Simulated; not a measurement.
# From contact to tunnelling in a linear Cs chain

How fast does the current decay across a gap in a linear Cs chain?

Main program and level: unnamed code; DFT PBE, plane waves, PAW; relaxation of a chain's period, in the first sound run; inputs show where later runs differ.

## Step 1: The structure

The cell holds 1 atom: 1 Cs. Its edges and angles: a = 12.000 Å, b = 12.000 Å, c = 4.538 Å, α = 90.0°, β = 90.0°, γ = 90.0°. Vacuum lies along a and b. The structure's axis is c.

## Step 2: The relaxed wire

Band widths follow the bond lengths, so the chain is relaxed first. The atoms and the third cell vector are free; the box across stays fixed as vacuum. Moments are seeded so that a magnetic state can form if it lies lower. A Fermi-Dirac smearing is set since the result may be a metal. The pressure printed is a third of the stress's trace over the whole box, vacuum included; only the stress along the axis is relaxed.

input.yaml reads:

```yaml
crystal:
  lattice:
    - [12.0, 0.0, 0.0]
    - [0.0, 12.0, 0.0]
    - [0.0, 0.0, 4.5384]
  atoms:
    - { symbol: Cs, position: [0.5, 0.5, 0.0], spin: 0.5 }
magnetization:
  spin_polarized: true
kpoints:
  mp_grid: { grid: [1, 1, 18] }
scf:
  occupations: { method: fermi_dirac, width: 0.05 }
hamiltonian:
  xc: pbe
relax:
  cell: { fix: [a, b, alpha, beta, gamma] }
  max_steps: 60
```

Launch:

```bash
$ dft run input.yaml --threads 8 --pin off --max-ram 16384MiB --backend cpu --events-out ev --progress --plain --runs-dir out
```

Numbers of over 12 decimals in the logs are rounded to 6 here.

The program printed:

```text
Engine: dft, aarch64-unknown-linux-gnu
Pseudopotentials: kind: paw
Pseudopotential: Cs, paw, valence charge 9, recommended cutoff 420 eV (normal), Cs.paw
Functional definition: PBE
  parameter kappa = 0.804
  parameter beta = 0.066725
  exchange = pbe_x(kappa = kappa, mu = beta*pi^2/3)
  correlation = pbe_c(beta = beta)
Crystal: 1 atoms, lattice volume = 653.530 Å³
Basis set: ecut = 420 eV, 12847 PW (Γ), exchange–correlation on 162×162×64 points (8 copies of the dense FFT grid, shifted against one another)
Bands: 9, of which v1, the nominal top of the filled ones, is band 5 counted from 1 (4 counted from 0)
Symmetry: 16 space group operations
Space group: P4/mmm (ITA 123), of the structure as read, at distance tolerance 8.7e-5 Å
Magnetic group: BNS 123.339 (UNI 999), of the structure as read, at distance tolerance 8.7e-5 Å
k-points: 10 of 18
Non-local potential: Cs, projectors of the file, l = 0: 3, l = 1: 2, l = 2: 2, l = 3: 2
PAW form: soft (Blöchl's): semilocal exchange-correlation on the pseudo side does not see the compensation charge
PAW one-centre angular grid: Cs, 194 points (default); XC on 64 Gauss nodes
Initial density: superposition of atomic densities (neutral atoms: chi_scale 0, normalization atom)
Starting moments: Σ|m| = 0.5 μB on 1 of 1 site
Initial wavefunctions: pseudopotential atomic-orbital guess
Functional: x = pbe(κ = 0.804, μ = 0.219515), c = pbe(β = 0.066725)
iter 1 solved again at ethr=3.14e-4 eV; its pass at ethr=3.10e-3 eV (dr2=2.82e-2 eV) is discarded
SCF iter   1: F=—  HF=-5670.327139 eV  |F-HF|=—  |Δ(HF+E_count)|=         —  Δρ=2.84e-3 (↑2.84e-3 ↓2.14e-3)  dr2=4.40e-2  dr2_m=3.49e-2  M=0.019 μB ∫|m|=0.024 μB  β_m=0.30  ethr=3.14e-4  ⟨swp⟩=1.0  Hψ=2082  notcnv=0
eigensolver tolerance schedule calibrated: the retry pair's looser diagonalisation under-reported the residual by θ = 0.36 (0.36/decade); ethr = c·dr2/N_el runs at the constant in force after the calibration composes with the one it found (an armed cap, an earlier calibration), c = 7.7e-3
preconditioner: auto → Resta (q_TF=auto, 1.336 Å⁻¹)  ε∞=1.6  [insulator: Δε(μ)=0.203 eV  Ē_g=1.825 eV  σ=0.050 eV  W_gap=0.77  n_scr=20 (ndim 8)  ℏωp=1.5 eV  f_vac=0.626  D(μ)=0.59/eV (n_scr^D=0)  ε∞_Penn≈1.6  vacuum switching on, ρ_ref=2.4e-4 e/Å³]
spin=Collinear: Resta preconditioning applied to the charge; magnetization (m = ρ↑ − ρ↓) channel mixes plain (no charge-response kernel on spin).
SCF iter   2: F=—  HF=-5670.349764 eV  |F-HF|=—  |Δ(HF+E_count)|=   2.26e-2  Δρ=1.97e-3 (↑1.97e-3 ↓1.56e-3)  dr2=2.20e-2  dr2_m=1.75e-2  M=0.014 μB ∫|m|=0.018 μB  β_m=0.30  ethr=3.77e-5  ⟨swp⟩=3.3  Hψ=438  notcnv=0
SCF iter   3: F=—  HF=-5670.362838 eV  |F-HF|=—  |Δ(HF+E_count)|=   1.31e-2  Δρ=1.30e-3 (↑1.14e-3 ↓1.30e-3)  dr2=1.18e-3  dr2_m=8.78e-3  M=0.010 μB ∫|m|=0.013 μB  β_m=0.30  ethr=1.89e-5  ⟨swp⟩=3.7  Hψ=445  notcnv=0
SCF iter   4: F=—  HF=-5670.367436 eV  |F-HF|=—  |Δ(HF+E_count)|=   4.60e-3  Δρ=8.86e-4 (↑8.34e-4 ↓8.86e-4)  dr2=1.29e-4  dr2_m=4.41e-3  M=0.007 μB ∫|m|=0.009 μB  β_m=0.30  ethr=1.02e-6  ⟨swp⟩=2.3  Hψ=278  notcnv=0
SCF iter   5: F=—  HF=-5670.369688 eV  |F-HF|=—  |Δ(HF+E_count)|=   2.25e-3  Δρ=6.10e-4 (↑6.10e-4 ↓6.08e-4)  dr2=1.33e-5  dr2_m=2.22e-3  M=0.005 μB ∫|m|=0.007 μB  β_m=0.30  ethr=1.10e-7  ⟨swp⟩=3.0  Hψ=317  notcnv=0
SCF iter   6: F=—  HF=-5670.370778 eV  |F-HF|=—  |Δ(HF+E_count)|=   1.09e-3  Δρ=4.32e-4 (↑4.32e-4 ↓4.32e-4)  dr2=1.30e-6  dr2_m=1.12e-3  M=0.004 μB ∫|m|=0.005 μB  β_m=0.30  ethr=1.14e-8  ⟨swp⟩=3.5  Hψ=334  notcnv=0
Mixer restart at iter 6: flushing history
spin-set hold released at iteration 6 (site moments contracting): the magnetisation degrees of freedom join the quasi-Newton model from the next iteration; the mixer history was flushed
SCF iter   7: F=—  HF=-5670.371314 eV  |F-HF|=—  |Δ(HF+E_count)|=   5.36e-4  Δρ=3.07e-4 (↑3.07e-4 ↓3.07e-4)  dr2=6.93e-7  dr2_m=5.63e-4  M=0.003 μB ∫|m|=0.004 μB  β_m=0.65  ethr=1.12e-9  ⟨swp⟩=3.0  Hψ=345  notcnv=0
SCF iter   8: F=—  HF=-5670.371860 eV  |F-HF|=—  |Δ(HF+E_count)|=   5.46e-4  Δρ=4.07e-6 (↑4.07e-6 ↓3.73e-6)  dr2=1.14e-8  dr2_m=9.05e-8  M=0.000 μB ∫|m|=0.001 μB  β_m=0.82  ethr=5.94e-10  ⟨swp⟩=4.5  Hψ=436  notcnv=0
SCF iter   9: F=—  HF=-5670.371963 eV  |F-HF|=—  |Δ(HF+E_count)|=   1.02e-4  Δρ=1.85e-6 (↑1.85e-6 ↓1.31e-6)  dr2=3.43e-8  dr2_m=1.46e-8  M=0.000 μB ∫|m|=0.000 μB  β_m=0.91  ethr=9.81e-12  ⟨swp⟩=5.1  Hψ=556  notcnv=0
SCF iter  10: F=—  HF=-5670.371963 eV  |F-HF|=—  |Δ(HF+E_count)|=   2.37e-7  Δρ=7.77e-7 (↑6.83e-7 ↓7.77e-7)  dr2=1.72e-9  dr2_m=3.10e-9  M=0.000 μB ∫|m|=0.000 μB  β_m=0.96  ethr=9.81e-12  ⟨swp⟩=4.2  Hψ=499  notcnv=0
SCF iter  11: F=—  HF=-5670.371963 eV  |F-HF|=—  |Δ(HF+E_count)|=   5.98e-8  Δρ=2.64e-7 (↑2.25e-7 ↓2.64e-7)  dr2=1.21e-10  dr2_m=3.37e-10  M=0.000 μB ∫|m|=0.000 μB  β_m=0.98  ethr=1.48e-12  ⟨swp⟩=3.8  Hψ=449  notcnv=0
SCF iter  12: F=—  HF=-5670.371963 eV  |F-HF|=—  |Δ(HF+E_count)|=   7.10e-9  Δρ=7.25e-8 (↑5.97e-8 ↓7.25e-8)  dr2=8.81e-11  dr2_m=2.05e-11  M=0.000 μB ∫|m|=0.000 μB  β_m=0.99  ethr=1.00e-12  ⟨swp⟩=3.2  Hψ=408  notcnv=0
SCF iter  13: F=-5670.371963 eV  HF=-5670.371963 eV  |F-HF|=1.25e-9  |Δ(HF+E_count)|=   2.09e-9  Δρ=1.21e-8 (↑7.50e-9 ↓1.21e-8)  dr2=7.33e-12  dr2_m=4.31e-13  M=-0.000 μB ∫|m|=0.000 μB  ethr=1.00e-12  ⟨swp⟩=2.5  Hψ=363  notcnv=0
WARN: the starting moments were not kept: the SCF closed with an absolute magnetisation of 2.8e-6 μB, where they sum to 0.5 μB in size (1 site). That is at most 0.1 of that sum. Measured as dr2_m measures the in/out step, that magnetisation stands 2.6e-13 eV from none, at or under the dr2_threshold of 1.0e-7 eV: it is no larger than a step whose dr2_m would equal this threshold. The system may hold no moment; this SC [...]
SCF 1 converged in 13 iterations: F = -5670.371963 eV  dr2 = 7.33e-12
  greatest PAW one-centre occupation: 0.932 electrons in one spin orbital (limit 2), on the Cs atom at site 0 (counted from 0), in its partial waves of l = 0
relax step   1: F+E_penalty+E_count = -5670.37196301 eV  Δ(F+E_penalty+E_count) = +0.000e0 eV  max|allowed force component| = 0.000e0 eV/Å  Δτ_max = 0.0000 Å  P = +0.041 GPa  Ω = 653.530 Å³  fix = [a, b, alpha, beta, gamma]  reactions: a -0.018, b -0.018 GPa  (13 SCF iters, dr2 threshold 1.00e-7 eV, accepted)
Crystal: 1 atoms, lattice volume = 656.387 Å³
Basis set: ecut = 420 eV, 12863 PW (Γ), exchange–correlation on 162×162×64 points (8 copies of the dense FFT grid, shifted against one another)
Initial density: handed on by an earlier stage of this run
[...]
the starting moments were not kept: the SCF closed with an absolute magnetisation of 1.1e-5 μB, where they sum to 0.5 μB in size (1 site). That is at most 0.1 of that sum. Measured as dr2_m measures the in/out step, that magnetisation stands 4.9e-12 eV from none, at or under the dr2_threshold of 5.6e-8 eV: it is no larger than a step whose dr2_m would equal this threshold.
SCF 3 converged in 7 iterations: F = -5670.395018 eV  dr2 = 3.89e-12
  greatest PAW one-centre occupation: 0.931 electrons in one spin orbital (limit 2), on the Cs atom at site 0 (counted from 0), in its partial waves of l = 0
relax step   3: F+E_penalty+E_count = -5670.39501758 eV  Δ(F+E_penalty+E_count) = -2.030e-2 eV  max|allowed force component| = 0.000e0 eV/Å  Δτ_max = 0.0000 Å  P = +0.008 GPa  Ω = 688.247 Å³  energy of the carried Pulay correction = -1.055e-5 eV  fix = [a, b, alpha, beta, gamma]  reactions: a -0.017, b -0.017 GPa  (7 SCF iters, dr2 threshold 5.62e-8 eV, accepted)
[...]
relax step   4: F+E_penalty+E_count = -5670.39957047 eV  Δ(F+E_penalty+E_count) = -4.553e-3 eV  max|allowed force component| = 0.000e0 eV/Å  Δτ_max = 0.0000 Å  P = -0.007 GPa  Ω = 708.880 Å³  energy of the carried Pulay correction = -1.665e-5 eV  fix = [a, b, alpha, beta, gamma]  reactions: a -0.017, b -0.017 GPa  (7 SCF iters, dr2 threshold 8.69e-9 eV, accepted)
[...]
relax step   5: F+E_penalty+E_count = -5670.39985063 eV  Δ(F+E_penalty+E_count) = -2.802e-4 eV  max|allowed force component| = 0.000e0 eV/Å  Δτ_max = 0.0000 Å  P = -0.011 GPa  Ω = 714.939 Å³  energy of the carried Pulay correction = -1.842e-5 eV  fix = [a, b, alpha, beta, gamma]  reactions: a -0.017, b -0.017 GPa  (6 SCF iters, accepted)
Basis set: ecut = 420 eV, 13961 PW (Γ), exchange–correlation on 162×162×72 points (8 copies of the dense FFT grid, shifted against one another)
Initial wavefunctions: pseudopotential atomic-orbital guess (no wavefunctions were taken with the density)
iter 1 solved again at ethr=2.49e-5 eV; its pass at ethr=3.10e-3 eV (dr2=2.24e-3 eV) is discarded
SCF iter   1: F=—  HF=-5670.399885 eV  |F-HF|=—  |Δ(HF+E_count)|=         —  Δρ=3.55e-6 (↑3.55e-6 ↓3.55e-6)  dr2=3.82e-8  dr2_m=3.54e-12  M=-0.000 μB ∫|m|=0.000 μB  β_m=0.30  ethr=2.49e-5  ⟨swp⟩=2.7  Hψ=2216  notcnv=0
eigensolver tolerance schedule: the retry pair's looser diagonalisation over-reported the residual by 58705.63 of it (diagonalisation noise at an unbounded share of the residual, at the tolerance the schedule requests for it); recorded, not acted on — ethr = c·dr2/N_el stays at c = 1.0e-1
preconditioner: auto → Resta (q_TF=auto, 1.316 Å⁻¹)  ε∞=1.6  [insulator: Δε(μ)=0.230 eV  Ē_g=1.756 eV  σ=0.050 eV  W_gap=0.82  n_scr=22 (ndim 8)  ℏωp=1.4 eV  f_vac=0.651  D(μ)=0.75/eV (n_scr^D=0)  ε∞_Penn≈1.6  vacuum switching on, ρ_ref=2.2e-4 e/Å³]
spin=Collinear: Resta preconditioning applied to the charge; magnetization (m = ρ↑ − ρ↓) channel mixes plain (no charge-response kernel on spin).
SCF iter   2: F=—  HF=-5670.399926 eV  |F-HF|=—  |Δ(HF+E_count)|=   4.07e-5  Δρ=2.55e-6 (↑2.55e-6 ↓2.54e-6)  dr2=2.25e-8  dr2_m=2.44e-12  M=-0.000 μB ∫|m|=0.000 μB  β_m=0.59  ethr=4.24e-10  ⟨swp⟩=3.6  Hψ=372  notcnv=0
SCF iter   3: F=—  HF=-5670.399930 eV  |F-HF|=—  |Δ(HF+E_count)|=   4.23e-6  Δρ=7.38e-7 (↑7.38e-7 ↓7.37e-7)  dr2=2.21e-9  dr2_m=8.23e-13  M=-0.000 μB ∫|m|=0.000 μB  β_m=0.62  ethr=2.50e-10  ⟨swp⟩=3.7  Hψ=296  notcnv=0
SCF iter   4: F=—  HF=-5670.399930 eV  |F-HF|=—  |Δ(HF+E_count)|=   5.44e-7  Δρ=1.66e-7 (↑1.65e-7 ↓1.66e-7)  dr2=7.58e-10  dr2_m=2.21e-13  M=-0.000 μB ∫|m|=0.000 μB  β_m=0.72  ethr=2.45e-11  ⟨swp⟩=2.9  Hψ=284  notcnv=0
SCF iter   5: F=—  HF=-5670.399930 eV  |F-HF|=—  |Δ(HF+E_count)|=   4.84e-7  Δρ=7.94e-8 (↑7.84e-8 ↓7.94e-8)  dr2=1.95e-10  dr2_m=6.88e-14  M=-0.000 μB ∫|m|=0.000 μB  β_m=0.86  ethr=8.42e-12  ⟨swp⟩=2.7  Hψ=248  notcnv=0
SCF iter   6: F=—  HF=-5670.399930 eV  |F-HF|=—  |Δ(HF+E_count)|=  3.95e-10  Δρ=2.81e-8 (↑2.78e-8 ↓2.81e-8)  dr2=2.82e-11  dr2_m=9.30e-15  M=-0.000 μB ∫|m|=0.000 μB  β_m=0.91  ethr=2.17e-12  ⟨swp⟩=2.7  Hψ=282  notcnv=0
SCF iter   7: F=-5670.399930 eV  HF=-5670.399930 eV  |F-HF|=3.91e-11  |Δ(HF+E_count)|=  7.91e-11  Δρ=1.41e-8 (↑1.41e-8 ↓1.40e-8)  dr2=6.67e-12  dr2_m=1.36e-15  M=-0.000 μB ∫|m|=0.000 μB  ethr=1.00e-12  ⟨swp⟩=5.0  Hψ=558  notcnv=0
the starting moments were not kept: the SCF closed with an absolute magnetisation of 2.1e-7 μB, where they sum to 0.5 μB in size (1 site). That is at most 0.1 of that sum. Measured as dr2_m measures the in/out step, that magnetisation stands 1.4e-15 eV from none, at or under the dr2_threshold of 1.0e-11 eV: it is no larger than a step whose dr2_m would equal this threshold.
SCF 6 converged in 7 iterations: F = -5670.399930 eV  dr2 = 6.67e-12
relax step   6: F+E_penalty+E_count = -5670.39992987 eV  Δ(F+E_penalty+E_count) = -7.924e-5 eV  max|allowed force component| = 0.000e0 eV/Å  Δτ_max = 0.0000 Å  P = -0.010 GPa  Ω = 714.939 Å³  fix = [a, b, alpha, beta, gamma]  reactions: a -0.017, b -0.017 GPa  stress off target by 2.28e-3 GPa on what of the cell is left free  SCF on the basis re-selected at this cell (its energy is not comparable with the rows above)  (7 SCF iters)
basis re-selected at this cell: Δ(F+E_penalty+E_count) = -7.924e-5 eV, ΔP = +0.000 GPa vs the last step (what re-selecting the basis moved, of the pressure what is left beyond the Pulay correction that the steps carried, after the strain that the cell walked since its last selection, with what the two solves' SCF thresholds leave and, on support functions, any second-order correction that the steps lacked; it is no measure of the basis error at this ecutwfc). The dense FFT grid was sized anew with the basis: this SCF ran on 81×81×36 points, the steps before it on 81×81×32, so part of this shift can come from that change (see relax.cell in the input reference). [rest of the remark cut]
SCF converged after 7 iterations
Magnetization: -0.0000 μB (4.5000 up, 4.5000 down)
Absolute magnetization: 0.0000 μB (∫|ρ↑−ρ↓|, with the PAW one-centre terms)
Spin contamination: 0.0000 ħ² per cell (⟨S²⟩ above its minimum at these occupations)
Per-site moments (μB) at R_I (Å): [(-3.288162109420691e-8, 2.048002)]
Free energy (F): -5670.399930 eV
Harris-Foulkes:  -5670.399930 eV  (|F-HF|=3.91e-11)
Internal energy: -5670.392888 eV  (E = F + TS)
E sigma→0 (E₀):  -5670.396409 eV
Entropy (-TS):   -0.007042 eV (-7.042 meV/atom)
Fermi energy:    -1.377722 eV
--- Per-component energies (eV) ---
  E_band       = -128.032397
  E_kinetic    = 140.192841
  E_local      = -794.152630  (includes V_loc(G=0)·N_el)
  E_nonlocal   = 30.307186
  E_hartree    = 320.115274
  E_xc         = -172.277296
  E_vxc        = -123.739611  (∫ρ·V_xc dr)
  E_paw        = -5066.792621  (= ΣΔE_a)
  E_vpaw       = -20.870775  (= ΣTr[D̂ρ^β])
  E_aug_tail   = -0.000001  (compensation charges beyond the density's cutoff)
  E_ewald      = -127.785641
  E_smearing   = -0.007042  (= −TS)
  E_closure    = 0.000000  (closes the sum)
  Σ components = -5670.399930   (vs F -5670.399930, Δ=0.00e0)
--- Forces (eV/Å), atoms counted from 1 ---
  atom   1  Cs     0.00000000     0.00000000     0.00000000
  max |Σ_I F_I| component: 2.21e-29 eV/Å
--- Stress (GPa, compression-positive) ---
       -0.016848       0.000000       0.000000
        0.000000      -0.016848       0.000000
        0.000000       0.000000       0.002285
  P = ⅓ Tr σ = -0.0105 GPa (-0.105 kbar)
--- Relaxed structure (5 steps of the walk, 5 accepted, 1 SCFs on fresh bases) ---
  F+E_penalty+E_count = -5670.39992987 eV   max|allowed force component| = 0.000e0 eV/Å   (the final SCF, on the basis selected at the relaxed cell)
  cell:  # Å, volume = 714.9388 Å³
    - [12.0, 0.0, 0.0]
    - [0.0, 12.0, 0.0]
    - [0.0, 0.0, 4.964853]
  atoms:
    - { symbol: Cs, position: [0.5, 0.5, 0.0] }
```

Elapsed: 8.5 s, on 8 threads of Arm Neoverse V2, shared host; peak memory 1 GiB; 57 s of CPU time.

Relaxation path:

| step | energy less that of the first step (eV) | largest force component (eV/Å) | pressure (GPa) | volume (Å³) |
| --- | --- | --- | --- | --- |
| 1 | 0.0000 | 0.0000 | 0.04 | 653.53 |
| 2 | -0.0028 | 0.0000 | 0.04 | 656.39 |
| 3 | -0.0231 | 0.0000 | 0.01 | 688.25 |
| 4 | -0.0276 | 0.0000 | -0.01 | 708.88 |
| 5 | -0.0279 | 0.0000 | -0.01 | 714.94 |
| 6* | -0.0280 | 0.0000 | -0.01 | 714.94 |

Relaxation steps marked * repeat the geometry before them on a plane-wave basis chosen anew for their cell, so energy and pressure can jump there.

```
cell as run  before  after  change
      c (Å)   4.538  4.965  +9.4 %
```

Final coordinates:

```xyz
1
Lattice="12.0000 0.0000 0.0000 0.0000 12.0000 0.0000 0.0000 0.0000 4.9649" Properties=species:S:1:pos:R:3
Cs    6.0000    6.0000    0.0000
```

Numbers from this step:

```
energy at zero smearing    : -5670.3964 eV
cell length along the wire : 4.965 Å
```

The cell's length comes to 4.965 Å with no moment.

(Continued in part 2 of 4.)

[Logs are printed without paths, hosts, clocks, repeated set-up lines and the standing remarks that a program may print on its own settings, such as how far it seeks lower states.]

[Hosts, paths, dates, database ids (printed as entryN), source tags and the programs' standing remarks are cut or masked in the printed files.]
